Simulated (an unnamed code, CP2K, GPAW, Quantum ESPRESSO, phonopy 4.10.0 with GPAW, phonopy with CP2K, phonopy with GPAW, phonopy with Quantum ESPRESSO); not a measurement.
# LiBeI3 (Pm-3m): modes at Γ in several programs, part 2 of 3

Aim: the zone-centre modes of LiBeI3 (Pm-3m) from the forces on displaced atoms, in more than one program.

Quantum ESPRESSO 7.5; DFT LDA, scalar-relativistic, plane waves, PseudoDojo norm-conserving pseudopotentials (first level; the others are named where they enter).

So far, highest optical zone-centre mode (no LO-TO term) (cm⁻¹): step 5 (force constants by phonopy, Quantum ESPRESSO LDA (own cell)) 96.1.

The structure was built from a prototype and need not be the compound's stable phase.

### 7. Force constants by phonopy, GPAW LDA

Level of this step: DFT LDA, scalar-relativistic, plane waves, GPAW PAW setups (phonopy 4.10.0 with GPAW).

phonons.py

```python
import numpy as np
import phonopy

ph = phonopy.load('phonopy_disp.yaml', produce_fc=False, is_nac=False)
f = np.load('forces.npy')
ph.forces = f - f.mean(axis=1, keepdims=True)
ph.produce_force_constants()
ph.symmetrize_force_constants()
ph.run_qpoints([[0, 0, 0]])
print('THz', np.round(ph.qpoints.frequencies[0], 3))
ph.set_irreps([0, 0, 0], degeneracy_tolerance=0.05)
ph.show_irreps()
```

Started as:

```
$ python phonons.py
```

What it wrote:

```text
THz [-7.113 -7.113 -7.113 -5.186 -5.186 -5.186 -0.8   -0.8   -0.8   -0.
 -0.     0.     2.9    2.9    2.9  ]

-------------------------------
  Irreducible representations
-------------------------------
q-point: [0. 0. 0.]
Point group: m-3m
Point group at q-point: m-3m

Original rotation matrices:

     1         2         3         4         5         6
 --------  --------  --------  --------  --------  --------
  1  0  0  -1  0  0   0 -1  0   0  1  0  -1  0  0   1  0  0
  0  1  0   0 -1  0   1  0  0  -1  0  0   0 -1  0   0  1  0
  0  0  1   0  0 -1   0  0  1   0  0 -1   0  0  1   0  0 -1

     7         8         9        10        11        12
 --------  --------  --------  --------  --------  --------
  0  1  0   0 -1  0   1  0  0  -1  0  0   0 -1  0   0  1  0
 -1  0  0   1  0  0   0 -1  0   0  1  0  -1  0  0   1  0  0
  0  0  1   0  0 -1   0  0 -1   0  0  1   0  0 -1   0  0  1

    13        14        15        16        17        18
 --------  --------  --------  --------  --------  --------
 -1  0  0   1  0  0   0  1  0   0 -1  0   0  0  1   0  0 -1
  0  1  0   0 -1  0   1  0  0  -1  0  0   1  0  0  -1  0  0
  0  0 -1   0  0  1   0  0 -1   0  0  1   0  1  0   0 -1  0

    19        20        21        22        23        24
 --------  --------  --------  --------  --------  --------
  0  0  1   0  0 -1   0  0  1   0  0 -1   0  0  1   0  0 -1
  0 -1  0   0  1  0  -1  0  0   1  0  0   0  1  0   0 -1  0
  1  0  0  -1  0  0   0 -1  0   0  1  0  -1  0  0   1  0  0

    25        26        27        28        29        30
 --------  --------  --------  --------  --------  --------
  0  0 -1   0  0  1   0  0 -1   0  0  1   0  0 -1   0  0  1
  1  0  0  -1  0  0   0 -1  0   0  1  0  -1  0  0   1  0  0
  0 -1  0   0  1  0  -1  0  0   1  0  0   0  1  0   0 -1  0

    31        32        33        34        35        36
 --------  --------  --------  --------  --------  --------
  0  0 -1   0  0  1   0  1  0   0 -1  0   1  0  0  -1  0  0
[...]
37        38        39        40        41        42
 --------  --------  --------  --------  --------  --------
[...]
43        44        45        46        47        48
 --------  --------  --------  --------  --------  --------
[...]
Transformation matrix:

 1.000  0.000  0.000
 0.000  1.000  0.000
 0.000  0.000  1.000

Rotation matrices after transformation matrix:

     E         i        C4        S4       C4^2       sgh
 --------  --------  --------  --------  --------  --------
[...]
C4        S4       C4^2       sgh       C2        sgd
 --------  --------  --------  --------  --------  --------
[...]
C4^2       sgh       C2        sgd       C3        S6
 --------  --------  --------  --------  --------  --------
[...]
C2        sgd       C3        S6        C4        S4
 --------  --------  --------  --------  --------  --------
[...]
C3        S6        C2        sgd       C3        S6
 --------  --------  --------  --------  --------  --------
[...]
C4        S4        C3        S6        C4        S4
 --------  --------  --------  --------  --------  --------
[...]
0  1  0   0 -1  0   0  0  1   0  0 -1   0  0  1   0  0 -1
  1  0  0  -1  0  0   1  0  0  -1  0  0   0 -1  0   0  1  0

    C3        S6        C2        sgd       C3        S6
 --------  --------  --------  --------  --------  --------
  0 -1  0   0  1  0  -1  0  0   1  0  0   0 -1  0   0  1  0
  0  0  1   0  0 -1   0  0  1   0  0 -1   0  0 -1   0  0  1
 -1  0  0   1  0  0   0  1  0   0 -1  0   1  0  0  -1  0  0

    C2        sgd       C3        S6        C4        S4
 --------  --------  --------  --------  --------  --------
 -1  0  0   1  0  0   0  1  0   0 -1  0   1  0  0  -1  0  0
  0  0 -1   0  0  1   0  0 -1   0  0  1   0  0 -1   0  0  1
  0 -1  0   0  1  0  -1  0  0   1  0  0   0  1  0   0 -1  0

Character table:

  1 (  -7.113): T1u
    ( 3,   0.0) ( 3, 180.0) ( 1,   0.0) ( 1, 180.0) ( 1, 180.0) ( 1,   0.0)
    ( 1,   0.0) ( 1, 180.0) ( 1, 180.0) ( 1,   0.0) ( 1, 180.0) ( 1,   0.0)
    ( 1, 180.0) ( 1,   0.0) ( 1, 180.0) ( 1,   0.0) ( 0,   0.0) ( 0,   0.0)
    ( 1, 180.0) ( 1,   0.0) ( 0,   0.0) ( 0,   0.0) ( 1,   0.0) ( 1, 180.0)
    ( 0,   0.0) ( 0,   0.0) ( 1, 180.0) ( 1,   0.0) ( 0,   0.0) ( 0,   0.0)
    ( 1,   0.0) ( 1, 180.0) ( 0,   0.0) ( 0,   0.0) ( 1,   0.0) ( 1, 180.0)
    ( 0,   0.0) ( 0,   0.0) ( 1, 180.0) ( 1,   0.0) ( 0,   0.0) ( 0,   0.0)
    ( 1, 180.0) ( 1,   0.0) ( 0,   0.0) ( 0,   0.0) ( 1,   0.0) ( 1, 180.0)

  4 (  -5.186): T1u
    ( 3,   0.0) ( 3, 180.0) ( 1,   0.0) ( 1, 180.0) ( 1, 180.0) ( 1,   0.0)
    ( 1,   0.0) ( 1, 180.0) ( 1, 180.0) ( 1,   0.0) ( 1, 180.0) ( 1,   0.0)
    ( 1, 180.0) ( 1,   0.0) ( 1, 180.0) ( 1,   0.0) ( 0,   0.0) ( 0,   0.0)
    ( 1, 180.0) ( 1,   0.0) ( 0,   0.0) ( 0,   0.0) ( 1,   0.0) ( 1, 180.0)
    ( 0,   0.0) ( 0,   0.0) ( 1, 180.0) ( 1,   0.0) ( 0,   0.0) ( 0,   0.0)
    ( 1,   0.0) ( 1, 180.0) ( 0,   0.0) ( 0,   0.0) ( 1,   0.0) ( 1, 180.0)
    ( 0,   0.0) ( 0,   0.0) ( 1, 180.0) ( 1,   0.0) ( 0,   0.0) ( 0,   0.0)
    ( 1, 180.0) ( 1,   0.0) ( 0,   0.0) ( 0,   0.0) ( 1,   0.0) ( 1, 180.0)

  7 (  -0.800): T2u
[...]
10 (  -0.000): T1u
[...]
13 (   2.900): T1u
    ( 3,   0.0) ( 3, 180.0) ( 1,   0.0) ( 1, 180.0) ( 1, 180.0) ( 1,   0.0)
    ( 1,   0.0) ( 1, 180.0) ( 1, 180.0) ( 1,   0.0) ( 1, 180.0) ( 1,   0.0)
    ( 1, 180.0) ( 1,   0.0) ( 1, 180.0) ( 1,   0.0) ( 0,   0.0) ( 0,   0.0)
    ( 1, 180.0) ( 1,   0.0) ( 0,   0.0) ( 0,   0.0) ( 1,   0.0) ( 1, 180.0)
    ( 0,   0.0) ( 0,   0.0) ( 1, 180.0) ( 1,   0.0) ( 0,   0.0) ( 0,   0.0)
    ( 1,   0.0) ( 1, 180.0) ( 0,   0.0) ( 0,   0.0) ( 1,   0.0) ( 1, 180.0)
    ( 0,   0.0) ( 0,   0.0) ( 1, 180.0) ( 1,   0.0) ( 0,   0.0) ( 0,   0.0)
    ( 1, 180.0) ( 1,   0.0) ( 0,   0.0) ( 0,   0.0) ( 1,   0.0) ( 1, 180.0)
```

Worked out from the results:

- highest optical zone-centre mode (no LO-TO term): 96.73 cm⁻¹
- lowest optical zone-centre mode: -237.3 cm⁻¹

No LO-TO term; unit eigenvectors of the mass-weighted matrix. The modes at Γ (shares of kinetic energy by element, %) (negative means imaginary):

| mode | frequency (cm⁻¹) | symmetry | Li % | Be % | I % |
| --- | --- | --- | --- | --- | --- |
| 1 | -237.3 | T1u | 1 | 96 | 3 |
| 2 | -237.3 | T1u | 1 | 96 | 3 |
| 3 | -237.3 | T1u | 1 | 96 | 3 |
| 4 | -173.0 | T1u | 96 | 1 | 2 |
| 5 | -173.0 | T1u | 96 | 1 | 2 |
| 6 | -173.0 | T1u | 96 | 1 | 2 |
| 7 | -26.7 | T2u | 0 | 0 | 100 |
| 8 | -26.7 | T2u | 0 | 0 | 100 |
| 9 | -26.7 | T2u | 0 | 0 | 100 |
| 10 | 0.0 | T1u | 2 | 2 | 96 |
| 11 | 0.0 | T1u | 2 | 2 | 96 |
| 12 | 0.0 | T1u | 2 | 2 | 96 |
| 13 | 96.7 | T1u | 1 | 0 | 99 |
| 14 | 96.7 | T1u | 1 | 0 | 99 |
| 15 | 96.7 | T1u | 1 | 0 | 99 |

The highest optical mode goes from 96.1 cm⁻¹ in the first level to 96.7 cm⁻¹ in the same cell.

### 8. The two compared: Quantum ESPRESSO LDA PseudoDojo 76 (own cell) and GPAW LDA 650

Modes are matched by rank at each shared wavevector, so modes of unlike symmetry can be paired where their order differs.

Numbers from this step:

```
root-mean-square difference : 1.35 cm⁻¹
largest difference          : 2.53 cm⁻¹
```

Mode numbers are those of the first run; the acoustic modes at Γ are left out. Frequencies side by side, by row:

| q (reciprocal lattice) | mode | Quantum ESPRESSO LDA PseudoDojo 76 (own cell) (cm⁻¹) | GPAW LDA 650 (cm⁻¹) |
| --- | --- | --- | --- |
| 0 0 0 | 1 | -239.8 | -237.3 |
| 0 0 0 | 2 | -239.8 | -237.3 |
| 0 0 0 | 3 | -239.8 | -237.3 |
| 0 0 0 | 4 | -173.6 | -173 |
| 0 0 0 | 5 | -173.6 | -173 |
| 0 0 0 | 6 | -173.6 | -173 |
| 0 0 0 | 7 | -26.34 | -26.68 |
| 0 0 0 | 8 | -26.34 | -26.68 |
| 0 0 0 | 9 | -26.34 | -26.68 |
| 0 0 0 | 13 | 96.07 | 96.73 |
| 0 0 0 | 14 | 96.07 | 96.73 |
| 0 0 0 | 15 | 96.07 | 96.73 |

The largest difference on the solved modes is 2.5 cm⁻¹, 1.1 % of the first level's largest frequency in size.

### 9. Displaced cells, GPAW LDA dzp

Atomic orbitals (dzp) on a grid make a smaller and less complete basis than plane waves.

This step: DFT LDA, scalar-relativistic, numerical atomic orbitals (dzp), GPAW PAW setups (GPAW 26.7.0).

forces.py

```python
import os
import numpy as np
from ase.io import read, write
from gpaw import GPAW, FermiDirac
from glob import glob
from ase.parallel import parprint, world

def calculator(label):
    return GPAW(mode='lcao', basis='dzp', h=0.14, xc='LDA', kpts={'size': (8, 8, 8), 'gamma': True},
                occupations=FermiDirac(0.1), convergence={'density': 1e-7}, maxiter=200, txt=label + '.txt')

forces = []
for name in sorted(glob('POSCAR-*')):
    atoms = read(name, format='vasp')
    atoms.calc = calculator(name.replace('POSCAR', 'disp'))
    forces.append(atoms.get_forces())
    parprint(name, 'energy', round(atoms.get_potential_energy(), 6), 'eV  largest force', round(float(abs(forces[-1]).max()), 5), 'eV/A', flush=True)
if world.rank == 0:
    np.save('forces.npy', np.array(forces))
```

POSCAR

```
Li Be I 
 1.0000000000000000
     5.2780333999999982    0.0000000000000000    0.0000000000000000
     0.0000000000000000    5.2780333999999982    0.0000000000000000
     0.0000000000000000    0.0000000000000000    5.2780333999999982
 Li  Be  I  
   1   1   3
Direct
  0.0000000000000000  0.0000000000000000  0.0000000000000000
  0.5000000000000000  0.5000000000000000  0.5000000000000000
  0.5000000000000000  0.5000000000000000  0.0000000000000000
  0.5000000000000000  0.0000000000000000  0.5000000000000000
  0.0000000000000000  0.5000000000000000  0.5000000000000000
```

displace.py

```python
import phonopy
from phonopy.interface.calculator import read_crystal_structure, write_supercells_with_displacements

cell, info = read_crystal_structure('POSCAR', interface_mode='vasp')
ph = phonopy.Phonopy(cell, supercell_matrix=[1, 1, 1], primitive_matrix='P')
ph.generate_displacements(distance=0.02)
write_supercells_with_displacements('vasp', ph.supercell, ph.supercells_with_displacements)
ph.save('phonopy_disp.yaml')
print(len(ph.supercells_with_displacements), 'displaced supercells of', len(ph.supercell), 'atoms')
```

Started as:

```
$ python displace.py
$ mpirun -n 4 gpaw python forces.py
```

What it wrote:

```text
POSCAR-001 energy -12.562486 eV  largest force 0.01339 eV/A
POSCAR-002 energy -12.562546 eV  largest force 0.02157 eV/A
POSCAR-003 energy -12.561839 eV  largest force 0.05935 eV/A
```

Numbers from this step:

| Item | Value |
| --- | --- |
| net force left over, by displaced cell | 2.10e-4, 0.00133, 0.00622 eV/Å |

The largest force components lie between 0.013 and 0.059 eV/Å.

### 10. Force constants by phonopy, GPAW LDA dzp

phonons.py is that of step 7.

Started as:

```
$ python phonons.py
```

What it wrote:

```text
THz [-5.667 -5.667 -5.667 -4.502 -4.502 -4.502 -0.    -0.     0.     0.757
  0.757  0.757  3.418  3.418  3.418]

-------------------------------
  Irreducible representations
-------------------------------
q-point: [0. 0. 0.]
Point group: m-3m
Point group at q-point: m-3m

Original rotation matrices:

     1         2         3         4         5         6
 --------  --------  --------  --------  --------  --------
  1  0  0  -1  0  0   0 -1  0   0  1  0  -1  0  0   1  0  0
  0  1  0   0 -1  0   1  0  0  -1  0  0   0 -1  0   0  1  0
  0  0  1   0  0 -1   0  0  1   0  0 -1   0  0  1   0  0 -1

     7         8         9        10        11        12
 --------  --------  --------  --------  --------  --------
[...]
13        14        15        16        17        18
 --------  --------  --------  --------  --------  --------
[...]
37        38        39        40        41        42
[...]
43        44        45        46        47        48
[...]
Transformation matrix:

 1.000  0.000  0.000
 0.000  1.000  0.000
[...]
C2        sgd       C3        S6        C4        S4
[...]
C3        S6        C2        sgd       C3        S6
[...]
C4        S4        C3        S6        C4        S4
[...]
C3        S6        C2        sgd       C3        S6
 --------  --------  --------  --------  --------  --------
[...]
C2        sgd       C3        S6        C4        S4
 --------  --------  --------  --------  --------  --------
[...]
0  0 -1   0  0  1   0  0 -1   0  0  1   0  0 -1   0  0  1
  0 -1  0   0  1  0  -1  0  0   1  0  0   0  1  0   0 -1  0

Character table:

  1 (  -5.667): T1u
    ( 3,   0.0) ( 3, 180.0) ( 1,   0.0) ( 1, 180.0) ( 1, 180.0) ( 1,   0.0)
    ( 1,   0.0) ( 1, 180.0) ( 1, 180.0) ( 1,   0.0) ( 1, 180.0) ( 1,   0.0)
    ( 1, 180.0) ( 1,   0.0) ( 1, 180.0) ( 1,   0.0) ( 0,   0.0) ( 0,   0.0)
[...]
4 (  -4.502): T1u
[...]
7 (  -0.000): T1u
[...]
10 (   0.757): T2u
[...]
13 (   3.418): T1u
[...]
( 0,   0.0) ( 0,   0.0) ( 1, 180.0) ( 1,   0.0) ( 0,   0.0) ( 0,   0.0)
    ( 1, 180.0) ( 1,   0.0) ( 0,   0.0) ( 0,   0.0) ( 1,   0.0) ( 1, 180.0)
```

Numbers from this step:

| Property | Result |
| --- | --- |
| highest optical zone-centre mode (no LO-TO term) | 114.0 cm⁻¹ |
| lowest optical zone-centre mode | -189.0 cm⁻¹ |

No LO-TO term; unit eigenvectors of the mass-weighted matrix. The modes at Γ (shares of kinetic energy by element, %) (negative means imaginary):

| mode | frequency (cm⁻¹) | symmetry | Li % | Be % | I % |
| --- | --- | --- | --- | --- | --- |
| 1 | -189.0 | T1u | 19 | 76 | 5 |
| 2 | -189.0 | T1u | 19 | 76 | 5 |
| 3 | -189.0 | T1u | 19 | 76 | 5 |
| 4 | -150.2 | T1u | 78 | 21 | 0 |
| 5 | -150.2 | T1u | 78 | 21 | 0 |
| 6 | -150.2 | T1u | 78 | 21 | 0 |
| 7 | 0.0 | T1u | 2 | 2 | 96 |
| 8 | 0.0 | T1u | 2 | 2 | 96 |
| 9 | 0.0 | T1u | 2 | 2 | 96 |
| 10 | 25.2 | T2u | 0 | 0 | 100 |
| 11 | 25.2 | T2u | 0 | 0 | 100 |
| 12 | 25.2 | T2u | 0 | 0 | 100 |
| 13 | 114.0 | T1u | 1 | 1 | 99 |
| 14 | 114.0 | T1u | 1 | 1 | 99 |
| 15 | 114.0 | T1u | 1 | 1 | 99 |

Displacements in mode 1 (-189.0 cm⁻¹), the largest set to 1:
```
Li1  0.00  0.28  0.57
Be2  0.00  0.48  1.00
I3   0.00 -0.02 -0.01
I4   0.00  0.00 -0.05
I5   0.00 -0.02 -0.05
```

Displacements in mode 13 (114.0 cm⁻¹), the largest set to 1:
```
Li1  0.00  0.05 -0.46
Be2  0.00  0.04 -0.37
I3   0.00  0.05  1.00
I4   0.00 -0.11 -0.47
I5   0.01  0.05 -0.47
```

The highest optical mode goes from 96 cm⁻¹ in the first level to 114 cm⁻¹ in the same cell.

### 11. The two compared: Quantum ESPRESSO LDA PseudoDojo 76 (own cell) and GPAW LDA dzp

Numbers from this step:

```
root-mean-square difference : 39.08 cm⁻¹
largest difference          : 51.58 cm⁻¹
```

Optical modes, paired by symmetry label. Frequencies side by side, by row:

| q (reciprocal lattice) | mode | Quantum ESPRESSO LDA PseudoDojo 76 (own cell) (cm⁻¹) | GPAW LDA dzp (cm⁻¹) |
| --- | --- | --- | --- |
| 0 0 0 | 1 | -239.8 | -189 |
| 0 0 0 | 2 | -239.8 | -189 |
| 0 0 0 | 3 | -239.8 | -189 |
| 0 0 0 | 4 | -173.6 | -150.2 |
| 0 0 0 | 5 | -173.6 | -150.2 |
| 0 0 0 | 6 | -173.6 | -150.2 |
| 0 0 0 | 7 | -26.34 | 25.24 |
| 0 0 0 | 8 | -26.34 | 25.24 |
| 0 0 0 | 9 | -26.34 | 25.24 |
| 0 0 0 | 13 | 96.07 | 114 |
| 0 0 0 | 14 | 96.07 | 114 |
| 0 0 0 | 15 | 96.07 | 114 |

The largest difference on the solved modes is 51.6 cm⁻¹, 22 % of the first level's largest frequency in size, on a mode that goes from 26i to 25 cm⁻¹.

### 12. Forces on displaced atoms, CP2K GFN1-xTB

Extended tight binding keeps a minimal basis and fitted matrix elements, to save cost against DFT; its parameters were fitted to molecules.

This step: GFN1-xTB tight binding, periodic (CP2K 2026.2).

forces.py

```python
import os
import numpy as np
from ase.io import read, write
from ase.calculators.cp2k import CP2K
from glob import glob

INP = '''&FORCE_EVAL
 &DFT
  &QS
   METHOD xTB
   EPS_DEFAULT 1E-12
   &XTB
    GFN_TYPE 1
    DO_EWALD T
    CHECK_ATOMIC_CHARGES F
   &END
  &END
  &POISSON
   &EWALD
    EWALD_TYPE SPME
    ALPHA 1.0
    GMAX 75
   &END
  &END
  &KPOINTS
   SCHEME MONKHORST-PACK 8 8 8
   GAMMA_CENTERED T
  &END
  &SCF
   EPS_SCF 1E-6
   SCF_GUESS ATOMIC
   ADDED_MOS 10
   &DIAGONALIZATION
   &END
   &MIXING
    METHOD BROYDEN_MIXING
    ALPHA 0.2
    NBUFFER 10
   &END
   &SMEAR
    METHOD FERMI_DIRAC
    ELECTRONIC_TEMPERATURE 1160
   &END
  &END
 &END
&END'''

def calculator(label):
    return CP2K(command='mpirun -n 4 cp2k.psmp -s', label=label, xc=None, basis_set=None, basis_set_file=None, potential_file=None,
                pseudo_potential=None, cutoff=None, max_scf=200, poisson_solver=None, stress_tensor=False, print_level='MEDIUM', inp=INP)

forces = []
for name in sorted(glob('POSCAR-*')):
    atoms = read(name, format='vasp')
    atoms.calc = calculator(name.replace('POSCAR', 'disp'))
    forces.append(atoms.get_forces())
    print(name, 'energy', round(atoms.get_potential_energy(), 6), 'eV  largest force', round(float(abs(forces[-1]).max()), 5), 'eV/A', flush=True)
    atoms.calc.close()
np.save('forces.npy', np.array(forces))
```

POSCAR is that of step 9.

Changes to displace.py since step 9:

```diff
@@ -5,3 +5,3 @@
 ph = phonopy.Phonopy(cell, supercell_matrix=[1, 1, 1], primitive_matrix='P')
-ph.generate_displacements(distance=0.02)
+ph.generate_displacements(distance=0.03)
 write_supercells_with_displacements('vasp', ph.supercell, ph.supercells_with_displacements)
```

Started as:

```
$ python displace.py
$ python forces.py
```

What it wrote:

```text
POSCAR-001 energy -359.151019 eV  largest force 0.03072 eV/A
POSCAR-002 energy -359.150538 eV  largest force 0.05241 eV/A
POSCAR-003 energy -359.149202 eV  largest force 0.12837 eV/A
```

Worked out from the results:

```yaml
net_force_left_over_by_displaced_cell: 0, 0, 0 eV/Å
```

The largest force components lie between 0.031 and 0.13 eV/Å.

(Part 2 of 3 ends here.)

[Host names and launcher messages were left out of these logs when they were recorded.]

[Logs are printed without paths, hosts, clocks, repeated set-up lines and the standing remarks that a program may print on its own settings, such as how far it seeks lower states.]

[Hosts, paths, dates, database ids (printed as entryN), source tags and the programs' standing remarks are cut or masked in the printed files.]
